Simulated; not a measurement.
# The 3-layer 1T-HfS2 (AA) under a gate

How does the 3-layer 1T-HfS2 (AA) take up charge from its gate?

Method: plane-wave DFT, PBE-D3(BJ), built-in PAW.

### Step 1. Set-up

The cell holds 9 atoms: 6 S and 3 Hf. Its edges and angles: a = 3.640 Å, b = 3.640 Å, c = 62.236 Å, α = 90.0°, β = 90.0°, γ = 120.0°. Regions: layer 1: 1T-HfS2, 3 atoms (2 S and 1 Hf); layer 2: 1T-HfS2, 3 atoms (2 S and 1 Hf); layer 3: 1T-HfS2, 3 atoms (2 S and 1 Hf). Vacuum lies along c.

### Step 2. Relaxing the slab

The starting cell is a guess, so the in-plane lattice and the atoms are relaxed first, with the slab cut off from its images along the normal.

File input.yaml:

```yaml
crystal:
  lattice:
    - [3.64, 0.0, 0.0]
    - [-1.82, 3.1523324698, 0.0]
    - [0.0, 0.0, 62.2364775752]
  atoms:
    - { symbol: S, position: [0.6666666667, 0.3333333333, 0.3743785141] }
    - { symbol: Hf, position: [0.0, 0.0, 0.4001845954] }
    - { symbol: S, position: [0.3333333333, 0.6666666667, 0.4259906766] }
    - { symbol: S, position: [0.6666666667, 0.3333333333, 0.4741939188] }
    - { symbol: Hf, position: [0.0, 0.0, 0.5] }
    - { symbol: S, position: [0.3333333333, 0.6666666667, 0.5258060812] }
    - { symbol: S, position: [0.6666666667, 0.3333333333, 0.5740093234] }
    - { symbol: Hf, position: [0.0, 0.0, 0.5998154046] }
    - { symbol: S, position: [0.3333333333, 0.6666666667, 0.6256214859] }
  periodic: [true, true, false]
kpoints:
  mp_grid: { grid: [12, 12, 1] }
hamiltonian:
  xc: pbe
  dispersion: d3bj
scf:
  occupations: { method: fermi_dirac, width: 0.05 }
  convergence: { dr2_threshold: 1.0e-09 }
relax:
  f_tol: 0.004
  max_steps: 90
  cell: {}
output:
  write_potential: true
  write_density: true
  volumetric_format: npy
```

Command:

```sh
dft run input.yaml --threads 4 --pin off --max-ram 16384MiB --backend cpu --events-out ev --progress --plain --runs-dir out
```

Numbers of over 12 decimals in the logs are rounded to 6 here.

Log:

```text
Warning: relax.cell: scf.convergence.dr2_threshold = 1e-9 eV is looser than the 1.36938574477e-10 eV advised for a relaxation that steers and ends on the stress (1e-10 eV for each atom of the cell: 9, times the square of relax.cell.stress_2d_tol = 0.05 N/m over 25.6 Å (the atoms' height at the walk's start and 5 Å past either face), 1.950e-2 GPa, over a crystal's default 0.05). What an SCF threshold leaves in a stress goes as its square root, and in the free energy as the threshold itself, and one threshold admits the most on a small cell: [figures from the program's tests cut] Set scf.convergence.dr2_threshold to 1.36938574477e-10 eV or tighter. [rest of the remark cut]
Engine: dft, aarch64-unknown-linux-gnu
Pseudopotentials: kind: paw
Pseudopotential: S, paw, valence charge 6, recommended cutoff 420 eV (normal), S.paw
Pseudopotential: Hf, paw, valence charge 26, recommended cutoff 420 eV (normal), Hf.paw
Functional definition: PBE
  parameter kappa = 0.804
  parameter beta = 0.066725
  exchange = pbe_x(kappa = kappa, mu = beta*pi^2/3)
  correlation = pbe_c(beta = beta)
Crystal: 9 atoms, lattice volume = 714.132 Å³
Basis set: ecut = 420 eV, 13755 PW (Γ), exchange–correlation on 50×50×864 points (8 copies of the dense FFT grid, shifted against one another)
Bands: 69, of which v1, the nominal top of the filled ones, is band 57 counted from 1 (56 counted from 0)
Symmetry: 12 space group operations
Space group: P-3m1 (ITA 164), of the structure as read, at distance tolerance 8.9e-5 Å
k-points: 19 of 144
Non-local potential: S, projectors of the file, l = 0: 2, l = 1: 2, l = 2: 2
Non-local potential: Hf, projectors of the file, l = 0: 3, l = 1: 2, l = 2: 2, l = 3: 3
PAW form: soft (Blöchl's): semilocal exchange-correlation on the pseudo side does not see the compensation charge
PAW one-centre angular grid: S, 110 points (default); XC on 64 Gauss nodes
PAW one-centre angular grid: Hf, 590 points (default); XC on 64 Gauss nodes
Initial density: superposition of atomic densities (neutral atoms: chi_scale 0, normalization atom), corrected by the library's trained network
Initial wavefunctions: pseudopotential atomic-orbital guess
Functional: x = pbe(κ = 0.804, μ = 0.219515), c = pbe(β = 0.066725)
SCF iter   1: F=—  HF=-52592.270451 eV  |F-HF|=—  |Δ(HF+E_count)|=         —  Δρ=7.99e-4  dr2=8.20e-3  ethr=1.77e-3  ⟨swp⟩=10.1  Hψ=6996  notcnv=0  defer=10
preconditioner: auto → Resta (q_TF=auto, 2.009 Å⁻¹)  ε∞=2.3  [insulator: Δε(μ)=0.736 eV  Ē_g=11.520 eV  σ=0.050 eV  W_gap=1.00  n_scr=68 (ndim 8)  ℏωp=13.2 eV  f_vac=0.696  D(μ)=0.00/eV (n_scr^D=0)  ε∞_Penn≈2.3  vacuum switching on, ρ_ref=9.6e-3 e/Å³]
SCF iter   2: F=—  HF=-52592.271559 eV  |F-HF|=—  |Δ(HF+E_count)|=   1.11e-3  Δρ=5.00e-4  dr2=7.58e-3  ethr=7.19e-6  ⟨swp⟩=4.2  Hψ=4214  notcnv=0  defer=58
SCF iter   3: F=—  HF=-52592.271186 eV  |F-HF|=—  |Δ(HF+E_count)|=   3.72e-4  Δρ=3.20e-4  dr2=1.19e-3  ethr=6.65e-6  ⟨swp⟩=2.3  Hψ=1549  notcnv=0  defer=58
SCF iter   4: F=—  HF=-52592.271681 eV  |F-HF|=—  |Δ(HF+E_count)|=   4.94e-4  Δρ=1.49e-4  dr2=1.63e-4  ethr=1.05e-6  ⟨swp⟩=3.0  Hψ=1843  notcnv=0  defer=58
SCF iter   5: F=—  HF=-52592.271897 eV  |F-HF|=—  |Δ(HF+E_count)|=   2.16e-4  Δρ=4.36e-5  dr2=1.35e-5  ethr=1.43e-7  ⟨swp⟩=3.3  Hψ=2518  notcnv=0  defer=58
SCF iter   6: F=—  HF=-52592.272103 eV  |F-HF|=—  |Δ(HF+E_count)|=   2.06e-4  Δρ=1.52e-5  dr2=1.28e-6  ethr=1.18e-8  ⟨swp⟩=3.0  Hψ=2597  notcnv=0  defer=58
SCF iter   7: F=—  HF=-52592.272382 eV  |F-HF|=—  |Δ(HF+E_count)|=   2.79e-4  Δρ=4.82e-6  dr2=1.49e-7  ethr=1.12e-9  ⟨swp⟩=2.8  Hψ=2775  notcnv=0  defer=58
SCF iter   8: F=—  HF=-52592.272382 eV  |F-HF|=—  |Δ(HF+E_count)|=   2.76e-7  Δρ=1.94e-6  dr2=3.88e-8  ethr=1.31e-10  ⟨swp⟩=3.0  Hψ=3042  notcnv=0  defer=58
SCF iter   9: F=—  HF=-52592.272382 eV  |F-HF|=—  |Δ(HF+E_count)|=   6.92e-8  Δρ=7.34e-7  dr2=6.76e-9  ethr=3.41e-11  ⟨swp⟩=3.4  Hψ=2677  notcnv=0  defer=58
SCF iter  10: F=—  HF=-52592.272382 eV  |F-HF|=—  |Δ(HF+E_count)|=   1.07e-8  Δρ=4.09e-7  dr2=1.25e-9  ethr=5.93e-12  ⟨swp⟩=3.0  Hψ=2748  notcnv=0  defer=58
SCF iter  11: F=—  HF=-52592.272382 eV  |F-HF|=—  |Δ(HF+E_count)|=   5.32e-9  Δρ=1.94e-7  dr2=1.18e-9  ethr=1.00e-12  ⟨swp⟩=10.8  Hψ=9803  notcnv=0
SCF iter  12: F=-52592.272382 eV  HF=-52592.272382 eV  |F-HF|=6.98e-10  |Δ(HF+E_count)|=  5.46e-10  Δρ=3.41e-8  dr2=1.20e-11  ethr=1.00e-12  ⟨swp⟩=7.3  Hψ=8778  notcnv=0
SCF 1 converged in 12 iterations: F = -52592.272382 eV  dr2 = 1.20e-11
  greatest PAW one-centre occupation: 0.999 electrons in one spin orbital (limit 2), on the Hf atom at site 7 (counted from 0), in its partial waves of l = 0
relax step   1: F+E_penalty+E_count = -52592.27238235 eV  Δ(F+E_penalty+E_count) = +0.000e0 eV  max|allowed force component| = 1.752e0 eV/Å  Δτ_max = 0.0000 Å  P = -12.619 N/m  Ω = 714.132 Å³  fix = [c, alpha, beta]  reactions: c -0.000 N/m  (12 SCF iters, accepted)
Crystal: 9 atoms, lattice volume = 702.526 Å³
Basis set: ecut = 420 eV, 13551 PW (Γ), exchange–correlation on 50×50×864 points (8 copies of the dense FFT grid, shifted against one another)
Initial density: handed on by an earlier stage of this run
Initial wavefunctions: those handed on with the density
iter 1 solved again at ethr=7.66e-4 eV; its pass at ethr=3.10e-3 eV (dr2=8.74e-1 eV) is discarded
SCF iter   1: F=—  HF=-52593.292934 eV  |F-HF|=—  |Δ(HF+E_count)|=         —  Δρ=6.19e-3  dr2=1.04e0  ethr=7.66e-4  ⟨swp⟩=3.1  Hψ=8047  notcnv=0
eigensolver tolerance schedule calibrated: the retry pair's looser diagonalisation under-reported the residual by θ = 0.16 (0.26/decade); ethr = c·dr2/N_el runs at the constant in force after the calibration composes with the one it found (an armed cap, an earlier calibration), c = 1.4e-2
preconditioner: auto → Resta (q_TF=auto, 2.015 Å⁻¹)  ε∞=2.3  [insulator: Δε(μ)=1.107 eV  Ē_g=11.767 eV  σ=0.050 eV  W_gap=1.00  n_scr=56 (ndim 8)  ℏωp=13.3 eV  f_vac=0.703  D(μ)=0.00/eV (n_scr^D=0)  ε∞_Penn≈2.3  vacuum switching on, ρ_ref=1.0e-2 e/Å³]
SCF iter   2: F=—  HF=-52593.080672 eV  |F-HF|=—  |Δ(HF+E_count)|=   2.12e-1  Δρ=2.70e-3  dr2=9.07e-2  ethr=1.30e-4  ⟨swp⟩=6.1  Hψ=4328  notcnv=0
SCF iter   3: F=—  HF=-52593.057320 eV  |F-HF|=—  |Δ(HF+E_count)|=   2.34e-2  Δρ=1.15e-3  dr2=1.08e-2  ethr=1.14e-5  ⟨swp⟩=3.5  Hψ=3586  notcnv=0  defer=8
SCF iter   4: F=—  HF=-52593.055529 eV  |F-HF|=—  |Δ(HF+E_count)|=   1.79e-3  Δρ=4.49e-4  dr2=2.35e-3  ethr=1.35e-6  ⟨swp⟩=3.1  Hψ=3059  notcnv=0  defer=8
SCF iter   5: F=—  HF=-52593.055200 eV  |F-HF|=—  |Δ(HF+E_count)|=   3.29e-4  Δρ=1.88e-4  dr2=8.10e-4  ethr=2.95e-7  ⟨swp⟩=3.6  Hψ=3180  notcnv=0  defer=8
[...]
SCF iter  10: F=—  HF=-52593.162897 eV  |F-HF|=—  |Δ(HF+E_count)|=   2.59e-8  Δρ=1.08e-6  dr2=6.25e-9  ethr=4.69e-11  ⟨swp⟩=3.0  Hψ=2970  notcnv=0  defer=54
SCF iter  11: F=—  HF=-52593.162897 eV  |F-HF|=—  |Δ(HF+E_count)|=   6.88e-9  Δρ=3.24e-7  dr2=1.53e-9  ethr=1.00e-12  ⟨swp⟩=12.1  Hψ=11451  notcnv=0
SCF iter  12: F=-52593.162897 eV  HF=-52593.162897 eV  |F-HF|=2.33e-10  |Δ(HF+E_count)|=  8.44e-10  Δρ=1.51e-7  dr2=9.44e-10  ethr=1.00e-12  ⟨swp⟩=10.6  Hψ=9121  notcnv=0
SCF 3 converged in 12 iterations: F = -52593.162897 eV  dr2 = 9.44e-10
relax step   3: F+E_penalty+E_count = -52593.16289718 eV  Δ(F+E_penalty+E_count) = -1.072e-1 eV  max|allowed force component| = 7.368e-2 eV/Å  Δτ_max = 0.1915 Å  P = -0.910 N/m  Ω = 703.965 Å³  energy of the carried Pulay correction = +3.611e-4 eV  fix = [c, alpha, beta]  reactions: c -0.000 N/m  (12 SCF iters, accepted)
[...]
relax step   4: F+E_penalty+E_count = -52593.19105755 eV  Δ(F+E_penalty+E_count) = -2.816e-2 eV  max|allowed force component| = 6.666e-2 eV/Å  Δτ_max = 0.1941 Å  P = -0.165 N/m  Ω = 700.962 Å³  energy of the carried Pulay correction = +4.687e-4 eV  fix = [c, alpha, beta]  reactions: c -0.000 N/m  (12 SCF iters, accepted)
[...]
relax step   5: F+E_penalty+E_count = -52593.19428159 eV  Δ(F+E_penalty+E_count) = -3.224e-3 eV  max|allowed force component| = 2.277e-2 eV/Å  Δτ_max = 0.1395 Å  P = +0.064 N/m  Ω = 701.883 Å³  energy of the carried Pulay correction = +4.356e-4 eV  fix = [c, alpha, beta]  reactions: c +0.000 N/m  (12 SCF iters, accepted)
[...]
relax step   6: F+E_penalty+E_count = -52593.19528851 eV  Δ(F+E_penalty+E_count) = -1.007e-3 eV  max|allowed force component| = 6.133e-3 eV/Å  Δτ_max = 0.0274 Å  P = +0.000 N/m  Ω = 702.371 Å³  energy of the carried Pulay correction = +4.181e-4 eV  fix = [c, alpha, beta]  reactions: c +0.000 N/m  (10 SCF iters, accepted)
[...]
relax step   7: F+E_penalty+E_count = -52593.19546190 eV  Δ(F+E_penalty+E_count) = -1.734e-4 eV  max|allowed force component| = 1.142e-3 eV/Å  Δτ_max = 0.0171 Å  P = -0.008 N/m  Ω = 702.333 Å³  energy of the carried Pulay correction = +4.195e-4 eV  fix = [c, alpha, beta]  reactions: c -0.000 N/m  (10 SCF iters, accepted)
Initial wavefunctions: pseudopotential atomic-orbital guess (no wavefunctions were taken with the density)
iter 1 solved again at ethr=1.16e-7 eV; its pass at ethr=3.10e-3 eV (dr2=1.32e-4 eV) is discarded
SCF iter   1: F=—  HF=-52593.194464 eV  |F-HF|=—  |Δ(HF+E_count)|=         —  Δρ=8.09e-6  dr2=8.34e-8  ethr=1.16e-7  ⟨swp⟩=6.5  Hψ=14589  notcnv=0
SCF iter   2: F=—  HF=-52593.195001 eV  |F-HF|=—  |Δ(HF+E_count)|=   5.38e-4  Δρ=5.30e-6  dr2=8.30e-8  ethr=7.32e-11  ⟨swp⟩=5.0  Hψ=4922  notcnv=0
SCF iter   3: F=—  HF=-52593.195001 eV  |F-HF|=—  |Δ(HF+E_count)|=   6.88e-9  Δρ=2.66e-6  dr2=1.32e-8  ethr=7.28e-11  ⟨swp⟩=2.1  Hψ=2313  notcnv=0
SCF iter   4: F=—  HF=-52593.195002 eV  |F-HF|=—  |Δ(HF+E_count)|=   1.41e-8  Δρ=1.01e-6  dr2=7.54e-9  ethr=1.16e-11  ⟨swp⟩=3.1  Hψ=3068  notcnv=0
SCF iter   5: F=-52593.195002 eV  HF=-52593.195002 eV  |F-HF|=5.60e-10  |Δ(HF+E_count)|=  1.60e-10  Δρ=2.83e-7  dr2=2.15e-10  ethr=1.00e-12  ⟨swp⟩=16.3  Hψ=12858  notcnv=0
SCF 8 converged in 5 iterations: F = -52593.195002 eV  dr2 = 2.15e-10
relax step   8: F+E_penalty+E_count = -52593.19500151 eV  Δ(F+E_penalty+E_count) = +4.604e-4 eV  max|allowed force component| = 1.068e-3 eV/Å  Δτ_max = 0.0000 Å  P = -0.004 N/m  Ω = 702.333 Å³  fix = [c, alpha, beta]  reactions: c -0.000 N/m  stress off target by 4.36e-3 N/m on what of the cell is left free  SCF on the basis re-selected at this cell (its energy is not comparable with the rows above)  (5 SCF iters)
basis re-selected at this cell: Δ(F+E_penalty+E_count) = +4.604e-4 eV, ΔP = +0.003 N/m vs the last step (what re-selecting the basis moved, of the pressure what is left beyond the Pulay correction that the steps carried, after the strain that the cell walked since its last selection, with what the two solves' SCF thresholds leave and, on support functions, any second-order correction that the steps lacked; it is no m [...]
WARN: The output density's exchange-correlation potential varies sharply where the density is thin. Do not read a vacuum level from v_tot or v_xc, or from such a field of the output density. On a cell that repeats whose density bears no net charge and no dipole along the vacuum's axis use v_es (v_loc + v_h of the components); under efield.dipole_correction with no amplitude use v_es + v_field, which holds any externa [...]
SCF converged after 5 iterations
Free energy (F): -52593.195002 eV
Harris-Foulkes:  -52593.195002 eV  (|F-HF|=5.60e-10)
Internal energy: -52593.194999 eV  (E = F + TS)
E sigma→0 (E₀):  -52593.195000 eV
Entropy (-TS):   -0.000002 eV (-0.000 meV/atom)
Fermi energy:    -5.769093 eV
--- Per-component energies (eV) ---
  E_band       = -2369.814327
  E_kinetic    = 1904.318495
  E_local      = -1066779.103054  (includes V_loc(G=0)·N_el)
  E_nonlocal   = -3560.397264
  E_hartree    = 531571.666950
  E_xc         = -1482.763487
  E_vxc        = -1322.994895  (∫ρ·V_xc dr)
  E_paw        = -24382.454727  (= ΣΔE_a)
  E_vpaw       = 4245.028957  (= ΣTr[D̂ρ^β])
  E_aug_tail   = 0.000005  (compensation charges beyond the density's cutoff)
  E_ewald      = 510138.244987
  E_disp       = -2.706904  (pairwise vdW)
  E_smearing   = -0.000002  (= −TS)
  E_closure    = 0.000000  (closes the sum)
  Σ components = -52593.195002   (vs F -52593.195002, Δ=0.00e0)
--- Forces (eV/Å), atoms counted from 1 ---
  atom   1  S     -0.00000000    -0.00000000     0.00015295
  atom   2  Hf     0.00000000     0.00000000     0.00002176
  atom   3  S      0.00000000     0.00000000    -0.00085396
  atom   4  S     -0.00000000    -0.00000000     0.00106764
  atom   5  Hf     0.00000000    -0.00000000     0.00000000
  atom   6  S      0.00000000     0.00000000    -0.00106764
  atom   7  S     -0.00000000    -0.00000000     0.00085396
  atom   8  Hf    -0.00000000    -0.00000000    -0.00002176
  atom   9  S      0.00000000     0.00000000    -0.00015295
  max |Σ_I F_I| component: 3.70e-17 eV/Å
--- 2D stress c σ (N/m, compression-positive) ---
       -0.004359       0.000000       0.000000
        0.000000      -0.004359       0.000000
        0.000000       0.000000      -0.000000
  P = ½ c Tr σ = -0.0044 N/m
--- Band table (eV; the first three rows and the last of 19) ---
  k-point 0: bands = [... 53 lower, -6.3549, -6.3549, -6.3079, -6.3079, -4.3118, -4.3118, -4.2826, -4.2826, ... 8 higher]
  k-point 1: bands = [... 53 lower, -6.6498, -6.5584, -6.5007, -6.3975, -4.2938, -4.2598, -4.2434, -4.0578, ... 8 higher]
  k-point 2: bands = [... 53 lower, -6.9433, -6.8747, -6.8093, -6.4379, -4.4552, -4.4294, -4.4206, -3.5236, ... 8 higher]
  k-point 18: bands = [... 53 lower, -8.1865, -8.1264, -8.1264, -7.9729, -3.5971, -3.5066, -3.4417, -2.8982, ... 8 higher]
  the weakly bound empty levels are not read free of the cell's end (no_gap_told)
--- Relaxed structure (7 steps of the walk, 7 accepted, 1 SCFs on fresh bases) ---
  F+E_penalty+E_count = -52593.19500151 eV   max|allowed force component| = 1.068e-3 eV/Å   (the final SCF, on the basis selected at the relaxed cell)
  cell:  # Å, volume = 702.3327 Å³
    - [3.609804, 0, 0]
    - [-1.804902, 3.126182, 0]
    - [0, 0, 62.2364775752]
  atoms:
    - { symbol: S, position: [0.666667, 0.333333, 0.383721] }
    - { symbol: Hf, position: [-4.4144694714912295e-18, 0, 0.407161] }
    - { symbol: S, position: [0.333333, 0.666667, 0.430548] }
    - { symbol: S, position: [0.666667, 0.333333, 0.476623] }
    - { symbol: Hf, position: [0, 0, 0.500000] }
    - { symbol: S, position: [0.333333, 0.666667, 0.523377] }
    - { symbol: S, position: [0.666667, 0.333333, 0.569452] }
    - { symbol: Hf, position: [4.414469471491232e-18, 0, 0.592839] }
    - { symbol: S, position: [0.333333, 0.666667, 0.616279] }
```

Run time: 3 min. Hardware: 4 threads of Arm Neoverse V1, shared host; peak memory 1.9 GiB.

The steps of the relaxation:

```
step  energy less that of the first step (eV)  largest force component (eV/Å)  volume (Å³)
   1                                   0.0000                          1.7523       714.13
   2                                  -0.7833                          0.6131       702.53
   3                                  -0.8905                          0.0737       703.96
   4                                  -0.9187                          0.0667       700.96
   5                                  -0.9219                          0.0228       701.88
   6                                  -0.9229                          0.0061       702.37
   7                                  -0.9231                          0.0011       702.33
  8*                                  -0.9226                          0.0011       702.33
```

Relaxation steps marked * repeat the geometry before them on a plane-wave basis chosen anew for their cell, so energy and pressure can jump there.

Forces are held to the 12 operations that the run works with; a distortion that breaks them can't arise in this run.

```
cell as run  before  after  change
      a (Å)   3.640  3.610  -0.8 %
      b (Å)   3.640  3.610  -0.8 %
```

The atoms that moved most (Å, along periodic axes as changes of fractional coordinates times the final cell, across vacuum about the mean position):

```
atom     dx     dy      dz  length
  S1  0.000  0.000   0.581   0.581
  S9  0.000  0.000  -0.581   0.581
 Hf2  0.000  0.000   0.434   0.434
 Hf8  0.000  0.000  -0.434   0.434
  S7  0.000  0.000  -0.284   0.284
  S3  0.000  0.000   0.284   0.284
  S4  0.000  0.000   0.151   0.151
  S6  0.000  0.000  -0.151   0.151
```

The lattice constant a goes from 3.640 to 3.610 Å.

(Part 1 of 4 ends here.)

[Logs are printed without paths, hosts, clocks, repeated set-up lines and the standing remarks that a program may print on its own settings, such as how far it seeks lower states.]

[Hosts, paths, dates, database ids (printed as entryN), source tags and the programs' standing remarks are cut or masked in the printed files.]

[Maps of the electrostatic potential energy from the program leave out the sawtooth potential of an applied field or a dipole correction, so their vacuum need not be flat; planar profiles and work functions include it.]
